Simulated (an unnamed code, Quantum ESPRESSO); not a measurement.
# Screening and band shifts of 1T-BiTeBr, 1 layer, part 6 of 6

Wanted: polarisability and gap of 1T-BiTeBr, 1 layer against a perpendicular field.

Quantum ESPRESSO 7.5; plane-wave DFT, PBE, GBRV ultrasoft pseudopotentials; geometry and cross-check by the unnamed code with PAW datasets.

So far. Step 14 (Density by pp.x): The density integrates to 28.000 electrons, as the 28 of the input ask. Step 19 (The same in the unnamed code: field 0.1 V/Å): At 0.1 V/Å the unnamed code's dipole is 0.1206 e Å against 0.1211 from pw.x.

## 22. Self-consistent run, with nosym = True

How much does a setting matter? One run is repeated with a change.

Level of this step: plane-wave DFT, PBE, GBRV ultrasoft pseudopotentials (Quantum ESPRESSO 7.5).

f1.w0.in

```
&control
  prefix = 'f1.w0'
  outdir = './out'
  pseudo_dir = './pseudo'
  calculation = 'scf'
  tprnfor = .true.
  tefield = .true.
  dipfield = .true.
/
&system
  ibrav = 0
  nat = 3
  ntyp = 3
  ecutwfc = 40
  ecutrho = 200
  occupations = 'smearing'
  smearing = 'fd'
  degauss = 0.004
  edir = 3
  emaxpos = 0.97
  eopreg = 0.04
  eamp = 0.00194469
  nosym = .true.
/
&electrons
  conv_thr = 1e-09
  mixing_beta = 0.4
  electron_maxstep = 120
  mixing_mode = 'plain'
/
ATOMIC_SPECIES
  Br  79.9040  br_pbe_v1.4.uspp.F.UPF
  Bi  208.9804  bi_pbe_v1.uspp.F.UPF
  Te  127.6000  te_pbe_v1.uspp.F.UPF
CELL_PARAMETERS angstrom
  4.34695103875185 0.00000000000000 -0.00000000000000
  -2.17347551937593 3.76457002856626 -0.00000000000000
  -0.00000000000000 -0.00000000000000 20.11082310010000
ATOMIC_POSITIONS crystal
  Br  0.666666666667 0.333333333333 0.409324914562
  Bi  0.000000000000 -0.000000000000 0.499624235089
  Te  0.333333333333 0.666666666667 0.586511712049
K_POINTS automatic
  6 6 1 0 0 0
```

The run is started by

```bash
$ OMP_NUM_THREADS=1 mpirun -n 4 pw.x -nk 2 -in f1.w0.in > f1.w0.out
```

What it wrote:

```text
[banner, memory and clock lines left out]
Program PWSCF v.7.5 starts
[citation notice left out]

[...]
bravais-lattice index     =            0
     lattice parameter (alat)  =       8.2145  a.u.
     unit-cell volume          =    2220.8876 (a.u.)^3
     number of atoms/cell      =            3
     number of atomic types    =            3
     number of electrons       =        28.00
     number of Kohn-Sham states=           18
     kinetic-energy cutoff     =      40.0000  Ry
     charge density cutoff     =     200.0000  Ry
     scf convergence threshold =      1.0E-09
     mixing beta               =       0.4000
     number of iterations used =            8  plain     mixing
     Exchange-correlation= SLA  PW   PBE  PBE
                           (   1   4   3   4   0   0   0)

[...]
PseudoPot. # 1 for Br read from file:
     ./pseudo/br_pbe_v1.4.uspp.F.UPF
     Pseudo is Ultrasoft + core correction, Zval =  7.0
     Generated by new atomic code, or converted to UPF format
     Using radial grid of  879 points,  6 beta functions with:
                l(1) =   0
                l(2) =   0
                l(3) =   1
                l(4) =   1
                l(5) =   2
                l(6) =   2
     Q(r) pseudized with  8 coefficients,  rinner =    1.100   1.100   1.100
                                                       1.100   1.100

     PseudoPot. # 2 for Bi read from file:
     ./pseudo/bi_pbe_v1.uspp.F.UPF
     Pseudo is Ultrasoft + core correction, Zval = 15.0
     Generated by new atomic code, or converted to UPF format
     Using radial grid of  899 points,  6 beta functions with:
                l(1) =   0
                l(2) =   0
                l(3) =   1
                l(4) =   1
                l(5) =   2
                l(6) =   2
     Q(r) pseudized with  6 coefficients,  rinner =    1.000   1.000   1.000
                                                       1.000   1.000

     PseudoPot. # 3 for Te read from file:
     ./pseudo/te_pbe_v1.uspp.F.UPF
     Pseudo is Ultrasoft + core correction, Zval =  6.0
     Generated by new atomic code, or converted to UPF format
     Using radial grid of  891 points,  5 beta functions with:
                l(1) =   0
                l(2) =   0
                l(3) =   1
                l(4) =   1
                l(5) =   2
     Q(r) pseudized with  6 coefficients,  rinner =    1.800   1.800   1.800
                                                       1.800   1.800

     atomic species   valence    mass     pseudopotential
     Br                7.00    79.90400     Br( 1.00)
     Bi               15.00   208.98040     Bi( 1.00)
     Te                6.00   127.60000     Te( 1.00)

     No symmetry found

[...]
number of k points=    20  Fermi-Dirac smearing, width (Ry)=  0.0040
[...]
Dense  grid:   106101 G-vectors     FFT dimensions: (  40,  40, 180)

     Smooth grid:    76113 G-vectors     FFT dimensions: (  36,  36, 160)

     Check: negative core charge=   -0.000003

     Initial potential from superposition of free atoms

     starting charge      26.9997, renormalised to      28.0000

     negative rho (up, down):  4.803E-02 0.000E+00

     Adding external electric field

     Computed dipole along edir(3) :
        Dipole                0.1566 Ry au,          0.3981 Debye
        Dipole field          0.0009 Ry au,

        E field amplitude [Ha a.u.]:  1.9447E-03
        Potential amp.        0.0772 Ry
        Total length         36.4838 bohr

     Starting wfcs are   17 randomized atomic wfcs +    1 random wfcs

     Self-consistent Calculation

     iteration #  1     ecut=    40.00 Ry     beta= 0.40
     Davidson diagonalization with overlap
     ethr =  1.00E-02,  avg # of iterations =  5.8

     negative rho (up, down):  4.575E-02 0.000E+00

     Adding external electric field

     Computed dipole along edir(3) :
        Dipole               -0.1882 Ry au,         -0.4784 Debye
        Dipole field         -0.0011 Ry au,

        E field amplitude [Ha a.u.]:  1.9447E-03
        Potential amp.        0.2196 Ry
        Total length         36.4838 bohr

     total energy              =    -258.66922360 Ry
     estimated scf accuracy    <       0.32418247 Ry

     iteration #  2     ecut=    40.00 Ry     beta= 0.40
[...]
negative rho (up, down):  4.600E-02 0.000E+00

[...]
Dipole                0.5163 Ry au,          1.3124 Debye
[...]
E field amplitude [Ha a.u.]:  1.9447E-03
[...]
total energy              =    -258.63690834 Ry
     estimated scf accuracy    <       0.52116991 Ry

     iteration #  3     ecut=    40.00 Ry     beta= 0.40
[...]
negative rho (up, down):  4.602E-02 0.000E+00

[...]
Dipole                0.1828 Ry au,          0.4647 Debye
[...]
E field amplitude [Ha a.u.]:  1.9447E-03
[...]
total energy              =    -258.70166971 Ry
     estimated scf accuracy    <       0.28388728 Ry

     iteration #  4     ecut=    40.00 Ry     beta= 0.40
[...]
negative rho (up, down):  4.601E-02 0.000E+00

[...]
Dipole                0.2201 Ry au,          0.5595 Debye
[...]
E field amplitude [Ha a.u.]:  1.9447E-03
[...]
total energy              =    -258.72773461 Ry
     estimated scf accuracy    <       0.00817199 Ry

     iteration #  5     ecut=    40.00 Ry     beta= 0.40
[...]
negative rho (up, down):  4.622E-02 0.000E+00

[...]
Dipole                0.2378 Ry au,          0.6045 Debye
[...]
E field amplitude [Ha a.u.]:  1.9447E-03
[...]
total energy              =    -258.72875741 Ry
     estimated scf accuracy    <       0.00085633 Ry

     iteration #  6     ecut=    40.00 Ry     beta= 0.40
[...]
c_bands:  1 eigenvalues not converged
     c_bands:  1 eigenvalues not converged
[...]
negative rho (up, down):  4.624E-02 0.000E+00

[...]
Dipole                0.2296 Ry au,          0.5837 Debye
[...]
E field amplitude [Ha a.u.]:  1.9447E-03
[...]
total energy              =    -258.72890905 Ry
     estimated scf accuracy    <       0.00034047 Ry

[...]
iteration #  9     ecut=    40.00 Ry     beta= 0.40
[...]
negative rho (up, down):  4.625E-02 0.000E+00

[...]
Dipole                0.2291 Ry au,          0.5823 Debye
[...]
E field amplitude [Ha a.u.]:  1.9447E-03
[...]
total energy              =    -258.72895009 Ry
     estimated scf accuracy    <       0.00000097 Ry

     iteration # 10     ecut=    40.00 Ry     beta= 0.40
[...]
negative rho (up, down):  4.624E-02 0.000E+00

[...]
Dipole                0.2289 Ry au,          0.5819 Debye
[...]
E field amplitude [Ha a.u.]:  1.9447E-03
[...]
total energy              =    -258.72895034 Ry
     estimated scf accuracy    <       0.00000019 Ry

     iteration # 11     ecut=    40.00 Ry     beta= 0.40
[...]
negative rho (up, down):  4.624E-02 0.000E+00

[...]
Dipole                0.2289 Ry au,          0.5817 Debye
[...]
E field amplitude [Ha a.u.]:  1.9447E-03
[...]
total energy              =    -258.72895036 Ry
     estimated scf accuracy    <       0.00000004 Ry

     iteration # 12     ecut=    40.00 Ry     beta= 0.40
[...]
negative rho (up, down):  4.624E-02 0.000E+00

[...]
Dipole                0.2290 Ry au,          0.5819 Debye
[...]
E field amplitude [Ha a.u.]:  1.9447E-03
[...]
End of self-consistent calculation

          k = 0.0000 0.0000 0.0000 (  9527 PWs)   bands (ev):

   -24.9410 -24.9410 -24.9368 -24.9303 -24.9303 -16.5937 -14.0804 -10.5315
    -4.2230  -4.1025  -4.1025  -2.9548  -2.8271  -2.8271  -1.0076  -0.0100
    -0.0100   2.8193

          k = 0.0000 0.1925 0.0000 (  9494 PWs)   bands (ev):

   -24.9425 -24.9372 -24.9345 -24.9326 -24.9307 -16.5108 -13.9080 -10.7169
    -4.8889  -4.3616  -4.3441  -3.5944  -2.9963  -2.6426  -0.4447   0.3561
     0.4065   3.1348

[...]
the Fermi energy is    -1.7685 ev

!    total energy              =    -258.72895036 Ry
     estimated scf accuracy    <          6.9E-10 Ry
     smearing contrib. (-TS)   =      -0.00000001 Ry
     internal energy E=F+TS    =    -258.72895036 Ry

     The total energy is F=E-TS. E is the sum of the following terms:
     one-electron contribution =    -697.10699808 Ry
     hartree contribution      =     354.06437335 Ry
     xc contribution           =    -105.11570681 Ry
     ewald contribution        =     189.42997506 Ry
     electric field correction =      -0.00059388 Ry

     convergence has been achieved in  12 iterations

     negative rho (up, down):  4.624E-02 0.000E+00

     Forces acting on atoms (cartesian axes, Ry/au):

     atom    1 type  1   force =    -0.00000000   -0.00000007   -0.00085088
     atom    2 type  2   force =     0.00000008    0.00000017    0.00086148
     atom    3 type  3   force =    -0.00000007   -0.00000010   -0.00001060

     Total force =     0.001211     Total SCF correction =     0.000067

[...]
```

Beside the run it was changed from:

```
                     quantity   this run  unchanged run  difference
dipole along the normal (e·Å)     0.1211         0.1211      6.2e-5
             free energy (eV)  -3520.187      -3520.187      1.4e-7
               SCF iterations         12              9
```

The free energy moves by +4.5e-05 meV an atom.

This run starts from superposed atoms, the unchanged one from a saved density, so their iteration counts don't compare.

The physical values in this table move by up to 0.052 %.

## 23. A check by hand

α = Δp/E = (0.12109 − (0.07099)) e Å / 0.1 V/Å = 0.5009 e Å²/V; times e/(4πε₀) = 14.40 V Å this is 7.213 Å³. With A = 16.364 Å², 4πα/A = 5.539 Å.

## 24. Results

- polarisability along the normal, a cell: 7.21 Å³
- sheet polarisability 4πα/A: 5.54 Å
- dipole without a field: 0.071 e·Å
- Kohn-Sham ionisation potential, upper face: 5.80 eV
- gap along the path at 0 V/Å: 1.61 eV
- gap along the path at 0.2 V/Å: 1.60 eV
- gap along the path at 0.3 V/Å: 1.59 eV

The sheet answers a field with a polarisability of 7.21 Å³ a cell, or 4πα/A = 5.54 Å (PBE, GBRV ultrasoft). In pw.x the dipole follows the field linearly over the range tried. A perfect conductor 5.54 Å thick would screen alike; the outer atoms lie 3.56 Å apart. At 0.1 V/Å the sheet takes 0.554 eV off the potential drop. At 0.2 V/Å the gap along the path goes from 1.61 to 1.60 eV. Quantum ESPRESSO and the unnamed code give 7.214 and 7.213 Å³ for the polarisability (pw.x from 0 and 0.1 V/Å, the unnamed code from ±0.1 V/Å), which agree. The ions stay at their zero-field places, so this is the electrons' response alone. Semilocal gaps are too small, and in strong fields empty levels can belong to the vacuum. Spin-orbit coupling is left out; depending on the atoms that carry the levels of interest, it can split and shift them by tenths of an eV to an eV or more.

[Logs are printed without paths, hosts, clocks, repeated set-up lines and the standing remarks that a program may print on its own settings, such as how far it seeks lower states.]

[Hosts, paths, dates, database ids (printed as entryN), source tags and the programs' standing remarks are cut or masked in the printed files.]

[Maps of the electrostatic potential energy from the unnamed code leave out the sawtooth potential of an applied field or a dipole correction, so their vacuum need not be flat; planar profiles and work functions include it.]
